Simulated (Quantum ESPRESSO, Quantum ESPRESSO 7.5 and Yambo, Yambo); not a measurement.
# BP (honeycomb monolayer): G0W0 with Yambo, start to end

How does a plane-wave GW calculation on BP (honeycomb monolayer) run from the first input to the gap?

Program: Quantum ESPRESSO 7.5 and Yambo 5.3.0. Level of theory: PBE and many-body steps on it, plane waves. Results are calculated unless marked as measured.

This is a report of a sequence of runs, with most program output left out.

## Step 1: Set-up

The cell holds 2 atoms: 1 B and 1 P. Its edges and angles: a = 3.213 Å, b = 3.213 Å, c = 14.000 Å, α = 90.0°, β = 90.0°, γ = 120.0°. Vacuum lies along c.

The structure was relaxed with PBE. The runs that relaxed it are not among those shown.

## Step 2: Ground state

This step: Quantum ESPRESSO 7.5; DFT, PBE, plane waves, norm-conserving pseudopotentials.

The ground-state density comes first.

File pw.in:

```
&control
  calculation = 'scf'
  prefix = 'x'
  outdir = 'o'
  pseudo_dir = 'pseudo'
/
&system
  ibrav = 0
  nat = 2
  ntyp = 2
  ecutwfc = 68.0
  nbnd = 9
  force_symmorphic = .true.
/
&electrons
  conv_thr = 1e-10
  electron_maxstep = 80
  mixing_beta = 0.5
/
ATOMIC_SPECIES
  B 10.81 B.upf
  P 30.974 P.upf
CELL_PARAMETERS angstrom
  3.2130031113 0.0000000002 0.0000000000
  -1.6065015558 2.7825423167 0.0000000000
  0.0000000000 0.0000000000 14.0000000000
ATOMIC_POSITIONS crystal
  B 0.3333333333 0.6666666667 0.5000000000
  P 0.6666666667 0.3333333333 0.5000000000
K_POINTS automatic
  12 12 1 0 0 0
```

Launch:

```console
$ OMP_NUM_THREADS=1 mpirun -n 4 pw.x -nk 4 -in pw.in > pw.out
```

Elapsed: 6.6 s, on 4 MPI ranks of Arm Neoverse V1, shared host; peak memory 0.34 GiB; 26 s of CPU time.

This step gave:

```yaml
total_energy: -268.5435 eV
gap: 0.8986 eV
k_of_the_valence_top: 0.3333, 0.3333, 0
k_of_the_conduction_bottom: 0.3333, 0.3333, 0
least_direct_gap: 0.8986 eV
```

The gap is direct, at (0.333, 0.333, 0.000).

## Step 3: Empty states on the mesh, 6×6×1 mesh, 62 bands

The sums over transitions need many empty states on a uniform mesh; this step solves for them.

pw.in, as its differences from that of step 2:

```diff
@@ -1,3 +1,3 @@
 &control
-  calculation = 'scf'
+  calculation = 'nscf'
   prefix = 'x'
@@ -11,3 +11,3 @@
   ecutwfc = 68.0
-  nbnd = 9
+  nbnd = 62
   force_symmorphic = .true.
@@ -15,5 +15,6 @@
 &electrons
-  conv_thr = 1e-10
+  conv_thr = 1e-9
   electron_maxstep = 80
-  mixing_beta = 0.5
+  diago_full_acc = .true.
+  diago_thr_init = 5e-6
 /
@@ -30,2 +31,2 @@
 K_POINTS automatic
-  12 12 1 0 0 0
+  6 6 1 0 0 0
```

Run time: 7.6 s. Hardware: 4 MPI ranks; peak memory 0.41 GiB; 30 s of CPU time.

This step gave:

- gap: 0.8986 eV
- k of the valence top: 0.3333, 0.3333, 0
- k of the conduction bottom: 0.3333, 0.3333, 0
- least direct gap: 0.8986 eV
- k points computed: 7
- lowest point of the top converged band, above the valence top: 32.52 eV

On this mesh the gap is 0.899 eV.

## Step 4: Conversion and set-up

This step: Yambo 5.3.0; conversion and set-up on PBE, plane waves, norm-conserving pseudopotentials.

The states are converted to the many-body program's format and the q mesh is built.

Launch:

```console
$ (cd o/x.save; p2y > p2y.log; mv SAVE ../..); yambo > setup.log
```

## Step 5: Screening and self-energy, 6×6×1 mesh, 62 bands, screening to 108.8 eV

Now the one-shot GW correction: screening in the RPA, then the self-energy of the levels asked for.

This step: G0W0 on PBE, plane waves, norm-conserving pseudopotentials.

File gw1.in:

```
HF_and_locXC
gw0
dyson
ppa
em1d
rim_cut
rim_w
RandQpts= 3000000
RandGvec= 100 RL
CUTGeo= "slab z"
RandGvecW= 9 RL
EXXRLvcs= 68 Ry
VXCRLvcs= 272 Ry
Chimod= "HARTREE"
% BndsRnXp
 1 | 62 |
%
NGsBlkXp= 8 Ry
% LongDrXp
 1 | 1 | 0 |
%
% GbndRnge
 1 | 62 |
%
DysSolver= "n"
ExtendOut
PPAPntXp= 27.21138 eV
% QPkrange
 7 | 7 | 3 | 6 |
 1 | 1 | 3 | 6 |
%
```

Launch:

```console
$ OMP_NUM_THREADS=2 mpirun -n 2 yambo -F gw1.in -J gw1 -C gw1 > gw1.log
```

Numbers from this step:

```yaml
g0w0_gap_on_the_points_computed: 1.844 eV
starting_gap_on_the_mesh: 0.8986 eV
k_of_the_valence_top: 0.3333, 0.3333, 0
k_of_the_conduction_bottom: 0.3333, 0.3333, 0
least_direct_g0w0_gap_on_the_computed_points: 1.844 eV
z_at_the_valence_top: 0.6737
z_at_the_conduction_bottom: 0.6695
```

The gap on the mesh goes from 0.90 eV to 1.84 eV, a correction of +0.95 eV.

Limits: finite bands, cutoff and mesh. v1 is the top filled band, c1 the lowest empty one. Levels before and after the correction, in eV, zero at the valence-band top of each column:

```
           conduction bottom  valence top
Kohn-Sham               0.90         0.00
     G0W0               1.84         0.00
```

|  | level | energy (eV) |
| --- | --- | --- |
| Kohn-Sham | (0.333 0.333 0) v2 | -6.265 |
| Kohn-Sham | (0.333 0.333 0) v1 | 0.000 |
| Kohn-Sham | (0.333 0.333 0) c1 | 0.899 |
| Kohn-Sham | (0.333 0.333 0) c2 | 6.397 |
| G0W0 | (0.333 0.333 0) v2 | -6.394 |
| G0W0 | (0.333 0.333 0) v1 | 0.000 |
| G0W0 | (0.333 0.333 0) c1 | 1.844 |
| G0W0 | (0.333 0.333 0) c2 | 7.197 |

## Step 6: Where the time went

Times are wall times on the hardware named with each run, good to a factor of about two.

```
                     step   time  memory (GiB)
             ground state  6.6 s          0.34
 empty states on the mesh  7.6 s          0.41
```

## Step 7: Summary of results

```json
{
 "PBE gap": "0.90 eV, direct",
 "G0W0 gap on the mesh": "1.84 eV",
 "GW settings": "6×6×1 mesh, 62 bands, screening to 108.8 eV, Godby-Needs plasmon pole",
 "known limits": "not at the basis limit"
}
```

G0W0 moves the gap on the mesh from 0.90 eV to 1.84 eV (+0.95 eV), with Z of 0.67 and 0.67 at the edges. Only 2 of the mesh's irreducible points were corrected, so a valley elsewhere could overtake. The dearest step here is «screening and self-energy». Bands and cutoff are finite, so the gap is not at the basis limit. The miss can reach some tenths of an eV and take either sign; the mesh is an error of its own. In the G0W0 run levels were corrected at 2 k points alone, so a gap called «on the mesh» is the least over those, and an edge elsewhere would be missed.

[Paths, hosts, dates, memory and timing lines, banners, echoed tables and standing remarks are left out of the program output.]

[Logs are printed without paths, hosts, clocks, repeated set-up lines and the standing remarks that a program may print on its own settings, such as how far it seeks lower states.]

[Runs of the session that timed out or met a known fault of the program may be left out.]

[Hosts, paths, dates, database ids (printed as entryN), source tags and the programs' standing remarks are cut or masked in the printed files.]
